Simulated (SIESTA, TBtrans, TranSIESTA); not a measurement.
# Green-function transport: 11 atomic layers of ZnS(001), S-terminated, between Pt(100) leads (relaxed at zero bias, lead layers held), part 3 of 4

A study of how the conductance of 11 atomic layers of ZnS(001), S-terminated, between Pt(100) leads (relaxed at zero bias, lead layers held) changes with the level of theory. The current runs along the third cell vector; the first and last atoms are layers of the leads.

SIESTA 5.4.2, TranSIESTA 5.4.2 and TBtrans 5.4.2; PBE, numerical atomic orbitals (DZP), PseudoDojo norm-conserving files converted to PSML; other levels are named step by step (the session's first sound run).

So far, conductance (G₀): step 5 (T(E) at 0 V) 0.00263. Also open channels of the lead: step 5 4.12.

## 7. Transmission at zero bias, case periodic cell

This step: PBE, numerical atomic orbitals (DZP), PseudoDojo norm-conserving files converted to PSML; Hamiltonian of the periodic cell between leads' self-energies (TBtrans 5.4.2).

The input, TBT.fdf:

```
TS.Voltage 0 eV
TBT.HS DEV.TSHS
%block TBT.k
  14 0 0 0.0
  0 14 0 0.0
  0 0 1 0.0
%endblock TBT.k
%block TBT.Contour.line
  from -0.62 eV to 0.62 eV
  delta 0.04 eV
  method mid-rule
%endblock TBT.Contour.line
TBT.T.Bulk true
TBT.DOS.Gf true
TBT.T.Eig 0
TBT.Elecs.Eta 0.0001 eV
%include DEV.fdf
```

Run with:

```console
> OMP_NUM_THREADS=1 mpirun -n 4 tbtrans TBT.fdf > periodic.tbt0.out
```

Output:

```text
[set-up: chosen lines alone; mixer, timer, moment and ruler lines and repeats of a warning are left out throughout]
                           *  WELCOME TO TBtrans  *
reinit: Reading from file TBT.fdf
reinit: System Label: DEV
tbt: Number of transport k-points = 100
tbt: Electronic temperature (reference)             =  300.0000 K
tbt: No applied bias
tbt:           >> Electrodes <<
tbt: >> Left
tbt:   Chemical shift                               =    0.000000 eV
tbt:   Electronic temperature                       =  300.000000 K
[...]
tbt:   Electronic temperature                       =  300.000000 K
tbt:   Electrode self-energy imaginary Eta          =  0.1000E-03 eV
ts:              >> TBtrans contour <<
 Left principal cell is perfect!
 Right principal cell is perfect!
Region (21): [A]-device
  [ 9 -- 29 ]
  [ 1 -- 8 ]
  [ 9 -- 14 ]
  [ 30 -- 37 ]
  [ 23 -- 29 ]
Region (5): [TRI] device region
tbt: [memory] sum of electrode and sparse: 12.445 MB
tbt: Estimated file size of DEV.TBT.nc: 7.933 MB
[...]
Currents (ensure entire Fermi function window):
Left -> Right, V [V] / I [A]:  0.00000     V /  0.00000     A
Left -> Right, V [V] / P [W]:  0.00000     V /  0.00000     W
```

Wall time 6 min (4 MPI ranks of Arm Neoverse V1, shared host); peak memory 0.23 GiB.

One spin. Transmission against energy, zero at the Fermi level:

| energy (eV) | transmission |
| --- | --- |
| -0.600 | 0.00108 |
| -0.560 | 0.00110 |
| -0.480 | 0.00113 |
| -0.440 | 0.00118 |
| -0.360 | 0.00127 |
| -0.320 | 0.00131 |
| -0.240 | 0.00148 |
| -0.200 | 0.00171 |
| -0.160 | 0.00163 |
| -0.080 | 0.00239 |
| -0.040 | 0.00192 |
| 0.000 | 0.00226 |
| 0.040 | 0.00276 |
| 0.080 | 0.00410 |
| 0.160 | 0.00811 |
| 0.200 | 0.00384 |
| 0.240 | 0.0225 |
| 0.320 | 0.00595 |
| 0.360 | 0.00379 |
| 0.440 | 0.0172 |
| 0.480 | 0.00580 |
| 0.560 | 0.00502 |
| 0.600 | 0.00575 |

The conductance is 0.00251 G0, 4.8 % under that of the case PBE, DZP. That is a thermal mean; T at the Fermi level itself gives 0.00226 G0, and T(E) is not smooth near it. Per area that is a resistance of 0.812 Ω µm².

## 8. The junction at zero bias, case basis SZP, periodic cell

This step: PBE, numerical atomic orbitals (SZP), PseudoDojo norm-conserving files converted to PSML; periodic run of the junction (SIESTA 5.4.2).

Changed here: basis SZP, periodic cell. A smaller basis is cheaper as a rule and a larger one more complete; the conductance shows what that is worth. The electrode was run again at this level first.

The input, DEV.fdf:

```
SystemLabel DEV
NumberOfAtoms 37
NumberOfSpecies 3
%block ChemicalSpeciesLabel
  1 78 Pt
  2 16 S
  3 30 Zn
%endblock ChemicalSpeciesLabel
LatticeConstant 1.0 Ang
%block LatticeVectors
  3.970000 0.000000 0.000000
  0.000000 3.970000 0.000000
  0.000000 0.000000 40.081613
%endblock LatticeVectors
AtomicCoordinatesFormat Ang
%block AtomicCoordinatesAndAtomicSpecies
  0.000000 0.000000 0.992500 1
  1.985000 1.985000 0.992500 1
  1.985000 0.000000 2.977500 1
  0.000000 1.985000 2.977500 1
  0.000000 0.000000 4.962500 1
  1.985000 1.985000 4.962500 1
  1.985000 0.000000 6.947500 1
  0.000000 1.985000 6.947500 1
  -0.000000 -0.000000 8.958185 1
  1.985000 1.985000 8.874546 1
  1.985000 0.000000 10.832154 1
  -0.000000 1.985000 11.058549 1
  0.000000 -0.000000 12.471814 2
  1.985000 -0.000000 13.778493 3
  1.985000 1.985000 15.090525 2
  -0.000000 1.985000 16.408173 3
  -0.000000 0.000000 17.726401 2
  1.985000 -0.000000 19.048054 3
  1.985000 1.985000 20.369788 2
  0.000000 1.985000 21.688224 3
  0.000000 -0.000000 23.005889 2
  1.985000 0.000000 24.319309 3
  1.985000 1.985000 25.626265 2
  1.985000 0.000000 27.270520 1
  -0.000000 1.985000 27.039952 1
  -0.000000 0.000000 29.232923 1
  1.985000 1.985000 29.146361 1
  1.985000 0.000000 31.153056 1
  -0.000000 1.985000 31.172424 1
  0.000000 0.000000 33.134113 1
  1.985000 1.985000 33.134113 1
  1.985000 0.000000 35.119113 1
  0.000000 1.985000 35.119113 1
  0.000000 0.000000 37.104113 1
  1.985000 1.985000 37.104113 1
  1.985000 0.000000 39.089113 1
  0.000000 1.985000 39.089113 1
%endblock AtomicCoordinatesAndAtomicSpecies
XC.Functional GGA
XC.Authors PBE
PAO.BasisSize SZP
PAO.EnergyShift 0.01 Ry
PAO.SplitNorm 0.15
Mesh.Cutoff 300 Ry
ElectronicTemperature 300 K
Spin non-polarized
MaxSCFIterations 200
SCF.MustConverge true
SCF.DM.Tolerance 0.0001
SCF.H.Tolerance 0.001 eV
SCF.Mixer.Method Pulay
SCF.Mixer.Weight 0.05
SCF.Mixer.History 10
WriteMullikenPop 1
%block kgrid.MonkhorstPack
  8 0 0 0.0
  0 8 0 0.0
  0 0 2 0.0
%endblock kgrid.MonkhorstPack
%block TS.Elecs
  Left
  Right
%endblock TS.Elecs
%block TS.Elec.Left
  HS ELEC.TSHS
  DM-init bulk
  chemical-potential Left
  semi-inf-direction -A3
  electrode-position 1
  bulk true
  Eta 0.0001 eV
  Out-of-core true
  tbt.Out-of-core false
%endblock TS.Elec.Left
%block TS.Elec.Right
  HS ELEC.TSHS
  DM-init bulk
  chemical-potential Right
  semi-inf-direction +A3
  electrode-position end -1
  bulk true
  Eta 0.0001 eV
  Out-of-core true
  tbt.Out-of-core false
%endblock TS.Elec.Right
%block TS.ChemPots
  Left
  Right
%endblock TS.ChemPots
%block TS.ChemPot.Left
  mu V/2
  contour.eq
    begin
      C-Left
      T-Left
    end
%endblock TS.ChemPot.Left
%block TS.Contour.C-Left
  part circle
  from -150.0 eV + V/2 to -10 kT + V/2
  points 40
  method g-legendre
%endblock TS.Contour.C-Left
%block TS.Contour.T-Left
  part tail
  from prev to inf
  points 10
  method g-fermi
%endblock TS.Contour.T-Left
%block TS.ChemPot.Right
  mu -V/2
  contour.eq
    begin
      C-Right
      T-Right
    end
%endblock TS.ChemPot.Right
%block TS.Contour.C-Right
  part circle
  from -150.0 eV - V/2 to -10 kT - V/2
  points 40
  method g-legendre
%endblock TS.Contour.C-Right
%block TS.Contour.T-Right
  part tail
  from prev to inf
  points 10
  method g-fermi
%endblock TS.Contour.T-Right
TS.Elecs.Neglect.Principal true
TS.Contours.Eq.Pole 2.5 eV
%block TS.Contours.nEq
  neq
%endblock TS.Contours.nEq
%block TS.Contour.nEq.neq
  part line
  from -|V|/2 - 5 kT to |V|/2 + 5 kT
  delta 0.02 eV
  method mid-rule
%endblock TS.Contour.nEq.neq
Diag.ParallelOverK true
SaveElectrostaticPotential true
DM.UseSaveDM true
SolutionMethod diagon
TS.HS.Save true
```

Run with:

```console
> OMP_NUM_THREADS=1 mpirun -n 4 siesta DEV.fdf > szp.scf0.out
```

Output:

```text
[...]
initatomlists: Number of atoms, orbitals, and projectors:     37   457  1030
siesta: k-grid: Number of k-points = 77
Attempting to read DM from file... Failed...
InitMesh: MESH = 48 x 48 x 432 = 995328
[...]
iscf     Eharris(eV)        E_KS(eV)     FreeEng(eV)     dDmax    Ef(eV) dHmax(eV)
[...]
scf:   35  -122591.568207  -122591.568208  -122591.691498  0.000026 -1.875419  0.002057
   scf:   36  -122591.568208  -122591.568208  -122591.691498  0.000028 -1.875431  0.001066
   scf:   37  -122591.568206  -122591.568207  -122591.691498  0.000020 -1.875513  0.001578
   scf:   38  -122591.568207  -122591.568207  -122591.691498  0.000012 -1.875520  0.000494
[...]
SCF Convergence by DM+H criterion
max |DM_out - DM_in|         :     0.0000119759
max |H_out - H_in|      (eV) :     0.0004938034
SCF cycle converged after 38 iterations
siesta:         Total = -122591.568207
siesta:         Fermi =      -1.875520
Job completed
```

The job ended after 6.7 min (4 MPI ranks; peak memory 1.2 GiB).

Counted from each run's Fermi level, the end layer's on-site energies lie 0.011 eV from those of the bulk electrode, a small step on average. The largest force on an atom between the electrode layers is 0.52 eV/Å.

## 9. T(E) at 0 V, case basis SZP, periodic cell

This step: PBE, numerical atomic orbitals (SZP), PseudoDojo norm-conserving files converted to PSML; Hamiltonian of the periodic cell between leads' self-energies (TBtrans 5.4.2).

TBT.fdf is that of step 7.

Run with:

```console
> OMP_NUM_THREADS=1 mpirun -n 4 tbtrans TBT.fdf > szp.tbt0.out
```

Output:

```text
[set-up: chosen lines alone; mixer, timer, moment and ruler lines and repeats of a warning are left out throughout]
                           *  WELCOME TO TBtrans  *
reinit: Reading from file TBT.fdf
reinit: System Label: DEV
tbt: Number of transport k-points = 100
tbt: Electronic temperature (reference)             =  300.0000 K
tbt: No applied bias
tbt:           >> Electrodes <<
tbt: >> Left
tbt:   Chemical shift                               =    0.000000 eV
tbt:   Electronic temperature                       =  300.000000 K
[...]
tbt:   Electronic temperature                       =  300.000000 K
tbt:   Electrode self-energy imaginary Eta          =  0.1000E-03 eV
ts:              >> TBtrans contour <<
 Left principal cell is perfect!
 Right principal cell is perfect!
Region (21): [A]-device
  [ 9 -- 29 ]
  [ 1 -- 8 ]
  [ 9 -- 14 ]
  [ 30 -- 37 ]
  [ 23 -- 29 ]
Region (5): [TRI] device region
tbt: [memory] sum of electrode and sparse: 7.281 MB
tbt: Estimated file size of DEV.TBT.nc: 5.449 MB
[...]
Currents (ensure entire Fermi function window):
Left -> Right, V [V] / I [A]:  0.00000     V /  0.00000     A
Left -> Right, V [V] / P [W]:  0.00000     V /  0.00000     W
```

Elapsed: 2 min, on 4 MPI ranks; peak memory 0.21 GiB.

One spin. The transmission by energy, zero at the Fermi level:

energy (eV), transmission and a bar:
```
   -0.600    0.00009 
   -0.560    0.00009 
   -0.480    0.00009 
   -0.440    0.00010 
   -0.360    0.00010 #
   -0.320    0.00012 #
   -0.240    0.00013 ##
   -0.200    0.00019 ####
   -0.160    0.00018 ###
   -0.080    0.00021 ####
   -0.040    0.00014 ##
    0.000    0.00016 ###
    0.040    0.00017 ###
    0.080    0.00018 ###
    0.120    0.00050 ###############
    0.160    0.00021 ####
    0.200    0.00016 ###
    0.240    0.00056 #################
    0.320    0.00015 ##
    0.360    0.00009 
    0.440    0.00091 ##############################
    0.480    0.00014 ##
    0.560    0.00012 #
    0.600    0.00011 #
```

The conductance is 1.7e-4 G0, 0.064 times that of the case PBE, DZP. Per area that is a resistance of 12.1 Ω µm².

## 10. The junction at zero bias, case functional LDA, periodic cell

This step: LDA, numerical atomic orbitals (DZP), PseudoDojo norm-conserving files converted to PSML; periodic run of the junction (SIESTA 5.4.2).

Changed here: functional LDA, periodic cell. The functional moves the levels of the channel against the Fermi level. The electrode was run again at this level first.

DEV.fdf: that of step 8 with these lines changed.

```diff
@@ -54,5 +54,5 @@
 %endblock AtomicCoordinatesAndAtomicSpecies
-XC.Functional GGA
-XC.Authors PBE
-PAO.BasisSize SZP
+XC.Functional LDA
+XC.Authors PW92
+PAO.BasisSize DZP
 PAO.EnergyShift 0.01 Ry
@@ -87,3 +87,3 @@
   Eta 0.0001 eV
-  Out-of-core true
+  Out-of-core false
   tbt.Out-of-core false
@@ -98,3 +98,3 @@
   Eta 0.0001 eV
-  Out-of-core true
+  Out-of-core false
   tbt.Out-of-core false
```

Run with:

```console
> OMP_NUM_THREADS=1 mpirun -n 4 siesta DEV.fdf > lda.scf0.out
```

Output:

```text
[...]
initatomlists: Number of atoms, orbitals, and projectors:     37   667  1030
siesta: k-grid: Number of k-points = 77
Attempting to read DM from file... Failed...
InitMesh: MESH = 48 x 48 x 432 = 995328
[...]
iscf     Eharris(eV)        E_KS(eV)     FreeEng(eV)     dDmax    Ef(eV) dHmax(eV)
[...]
scf:   36  -122652.802668  -122652.802668  -122652.926483  0.000016 -2.310883  0.002038
   scf:   37  -122652.802661  -122652.802664  -122652.926483  0.000052 -2.310991  0.002031
   scf:   38  -122652.802671  -122652.802668  -122652.926483  0.000045 -2.311009  0.001070
   scf:   39  -122652.802668  -122652.802668  -122652.926484  0.000007 -2.311038  0.000743
[...]
SCF Convergence by DM+H criterion
max |DM_out - DM_in|         :     0.0000068888
max |H_out - H_in|      (eV) :     0.0007431156
SCF cycle converged after 39 iterations
siesta:         Total = -122652.802668
siesta:         Fermi =      -2.311038
Job completed
```

Wall time 18 min (4 MPI ranks); peak memory 1.4 GiB.

Counted from each run's Fermi level, the end layer's on-site energies lie 0.0086 eV from those of the bulk electrode, a small step on average. The largest force on an atom between the electrode layers is 0.32 eV/Å.

## 11. T(E) at 0 V, case functional LDA, periodic cell

This step: LDA, numerical atomic orbitals (DZP), PseudoDojo norm-conserving files converted to PSML; Hamiltonian of the periodic cell between leads' self-energies (TBtrans 5.4.2).

TBT.fdf is that of step 9.

Run with:

```console
> OMP_NUM_THREADS=1 mpirun -n 4 tbtrans TBT.fdf > lda.tbt0.out
```

Output:

```text
[set-up: chosen lines alone; mixer, timer, moment and ruler lines and repeats of a warning are left out throughout]
                           *  WELCOME TO TBtrans  *
reinit: Reading from file TBT.fdf
reinit: System Label: DEV
tbt: Number of transport k-points = 100
tbt: Electronic temperature (reference)             =  300.0000 K
tbt: No applied bias
tbt:           >> Electrodes <<
tbt: >> Left
tbt:   Chemical shift                               =    0.000000 eV
tbt:   Electronic temperature                       =  300.000000 K
[...]
tbt:   Electronic temperature                       =  300.000000 K
tbt:   Electrode self-energy imaginary Eta          =  0.1000E-03 eV
ts:              >> TBtrans contour <<
 Left principal cell is perfect!
 Right principal cell is perfect!
Region (21): [A]-device
  [ 9 -- 29 ]
  [ 1 -- 8 ]
  [ 9 -- 14 ]
  [ 30 -- 37 ]
  [ 23 -- 29 ]
Region (5): [TRI] device region
tbt: [memory] sum of electrode and sparse: 12.540 MB
tbt: Estimated file size of DEV.TBT.nc: 7.933 MB
[...]
Currents (ensure entire Fermi function window):
Left -> Right, V [V] / I [A]:  0.00000     V /  0.00000     A
Left -> Right, V [V] / P [W]:  0.00000     V /  0.00000     W
```

The job ended after 5.6 min (4 MPI ranks; peak memory 0.23 GiB).

One spin. Transmission against energy, zero at the Fermi level:

| energy (eV) | transmission |
| --- | --- |
| -0.600 | 0.00171 |
| -0.560 | 0.00175 |
| -0.520 | 0.00176 |
| -0.480 | 0.00180 |
| -0.440 | 0.00188 |
| -0.400 | 0.00195 |
| -0.360 | 0.00204 |
| -0.320 | 0.00209 |
| -0.280 | 0.00219 |
| -0.240 | 0.00239 |
| -0.200 | 0.00270 |
| -0.160 | 0.00263 |
| -0.120 | 0.00307 |
| -0.080 | 0.00385 |
| -0.040 | 0.00344 |
| 0.000 | 0.00390 |
| 0.040 | 0.00492 |
| 0.080 | 0.00709 |
| 0.120 | 0.00967 |
| 0.160 | 0.00762 |
| 0.200 | 0.00690 |
| 0.240 | 0.0206 |
| 0.280 | 0.0118 |
| 0.320 | 0.00987 |
| 0.360 | 0.00799 |
| 0.400 | 0.00542 |
| 0.440 | 0.0150 |
| 0.480 | 0.00970 |
| 0.520 | 0.00808 |
| 0.560 | 0.00946 |
| 0.600 | 0.0112 |

The conductance is 0.00434 G0, 1.6 times that of the case PBE, DZP. That is a thermal mean; T at the Fermi level itself gives 0.00390 G0, and T(E) is not smooth near it. Per area that is a resistance of 0.469 Ω µm².

## 12. The junction at zero bias

This step: PBE, numerical atomic orbitals (DZP), PseudoDojo norm-conserving files converted to PSML; periodic run of the junction (SIESTA 5.4.2).

 The transverse mesh named in this case acts in the transmission step alone.

DEV.fdf: that of step 10 with these lines changed.

```diff
@@ -54,4 +54,4 @@
 %endblock AtomicCoordinatesAndAtomicSpecies
-XC.Functional LDA
-XC.Authors PW92
+XC.Functional GGA
+XC.Authors PBE
 PAO.BasisSize DZP
```

Run with:

```console
> OMP_NUM_THREADS=1 mpirun -n 4 siesta DEV.fdf > dense.scf0.out
```

Output:

```text
[...]
initatomlists: Number of atoms, orbitals, and projectors:     37   667  1030
siesta: k-grid: Number of k-points = 77
Attempting to read DM from file... Failed...
InitMesh: MESH = 48 x 48 x 432 = 995328
[...]
iscf     Eharris(eV)        E_KS(eV)     FreeEng(eV)     dDmax    Ef(eV) dHmax(eV)
[...]
scf:   34  -122600.412153  -122600.412153  -122600.534409  0.000015 -1.963527  0.004164
   scf:   35  -122600.412136  -122600.412145  -122600.534411  0.000152 -1.963904  0.002614
   scf:   36  -122600.412145  -122600.412145  -122600.534411  0.000018 -1.963938  0.001761
   scf:   37  -122600.412151  -122600.412148  -122600.534411  0.000040 -1.963839  0.000868
[...]
SCF Convergence by DM+H criterion
max |DM_out - DM_in|         :     0.0000403577
max |H_out - H_in|      (eV) :     0.0008684767
SCF cycle converged after 37 iterations
siesta:         Total = -122600.412148
siesta:         Fermi =      -1.963839
Job completed
```

Wall time 17 min (4 MPI ranks); peak memory 1.4 GiB.

Counted from each run's Fermi level, the end layer's on-site energies lie 0.0087 eV from those of the bulk electrode, a small step on average.

[end of part 3 of 4]

[Logs are printed without paths, hosts, clocks, repeated set-up lines and the standing remarks that a program may print on its own settings, such as how far it seeks lower states.]

[Hosts, paths, dates, database ids (printed as entryN), source tags and the programs' standing remarks are cut or masked in the printed files.]

[The hand estimate by Mott's formula is printed only where it lies within 25 % of the full integral.]
